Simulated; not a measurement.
Computed results, one entry a study.

```cif
data_cu8pb
_symmetry_space_group_name_H-M 'P 1'
_symmetry_Int_Tables_number 1
_cell_length_a 3.6100
_cell_length_b 3.6100
_cell_length_c 24.6012
_cell_angle_alpha 90.000
_cell_angle_beta 90.000
_cell_angle_gamma 90.000
_cell_volume 320.61
loop_
_atom_site_label
_atom_site_type_symbol
_atom_site_fract_x
_atom_site_fract_y
_atom_site_fract_z
_atom_site_occupancy
Cu1 Cu 0.00000 0.50000 0.34551 1
Cu2 Cu 0.50000 0.00000 0.34551 1
Cu3 Cu 0.00000 0.00000 0.41888 1
Cu4 Cu 0.50000 0.50000 0.41888 1
Cu5 Cu 0.00000 0.50000 0.48695 1
Cu6 Cu 0.50000 0.00000 0.48775 1
Cu7 Cu 0.00000 0.00000 0.55599 1
Cu8 Cu 0.50000 0.50000 0.55599 1
Pb9 Pb 0.50000 0.00000 0.64040 1
_calc_subject 'Simulated STM of Cu(100)-c(2x2)-Pb, hollow site'
_calc_method 'plane-wave DFT, LDA, built-in PAW; Tersoff-Hamann images (and 1 further level or step)'
_calc_program 'unnamed code'
_calc_settings_of_one_run 'cutoff 420 eV, 16×16×1 k-mesh, Fermi-Dirac occupations, smearing width 0.05 eV, surface Cu(100)-c(2x2)-Pb, hollow site, biases (-0.2, -0.7, -1.5, 0.2, 0.7, 1.5) V, heights (3, 4.5) Å, PAW set soft 2'
_calc_cost '4 runs, 2.2 min in all on 4 threads of Arm Neoverse V2, shared host (the runs of this entry)'
_calc_notes 'The program’s warnings: published levels not confirmed and xc potential rough in thin density. The in-plane cell was held at the value typed in, not relaxed. Spin-orbit coupling is left out, which matters for the bands of elements this heavy.'
_calc_work_function '4.40 eV'
_calc_filled_states_sample_bias_minus_0p2_v_setpoint_the_mean_density_at_3_a 'corrugation 0.34 Å, highest over Pb'
_calc_filled_states_sample_bias_minus_0p2_v_setpoint_the_mean_density_at_4p5_a 'corrugation 0.11 Å, highest over Pb'
_calc_filled_states_sample_bias_minus_0p7_v_setpoint_the_mean_density_at_3_a 'corrugation 0.39 Å, highest over Pb'
_calc_filled_states_sample_bias_minus_0p7_v_setpoint_the_mean_density_at_4p5_a 'corrugation 0.13 Å, highest over Pb'
_calc_filled_states_sample_bias_minus_1p5_v_setpoint_the_mean_density_at_3_a 'corrugation 0.39 Å, highest over Pb'
_calc_filled_states_sample_bias_minus_1p5_v_setpoint_the_mean_density_at_4p5_a 'corrugation 0.13 Å, highest over Pb'
_calc_empty_states_sample_bias_plus_0p2_v_setpoint_the_mean_density_at_3_a 'corrugation 0.68 Å, highest over Pb'
_calc_empty_states_sample_bias_plus_0p2_v_setpoint_the_mean_density_at_4p5_a 'corrugation 0.32 Å, highest over Pb'
_calc_empty_states_sample_bias_plus_0p7_v_setpoint_the_mean_density_at_3_a 'corrugation 0.47 Å, highest over Pb'
_calc_empty_states_sample_bias_plus_0p7_v_setpoint_the_mean_density_at_4p5_a 'corrugation 0.18 Å, highest over Pb'
_calc_empty_states_sample_bias_plus_1p5_v_setpoint_the_mean_density_at_3_a 'corrugation 0.44 Å, highest over Pb'
_calc_empty_states_sample_bias_plus_1p5_v_setpoint_the_mean_density_at_4p5_a 'corrugation 0.16 Å, highest over Pb'
```

[Logs are printed without paths, hosts, clocks, repeated set-up lines and the standing remarks that a program may print on its own settings, such as how far it seeks lower states.]

[Hosts, paths, dates, database ids (printed as entryN), source tags and the programs' standing remarks are cut or masked in the printed files.]
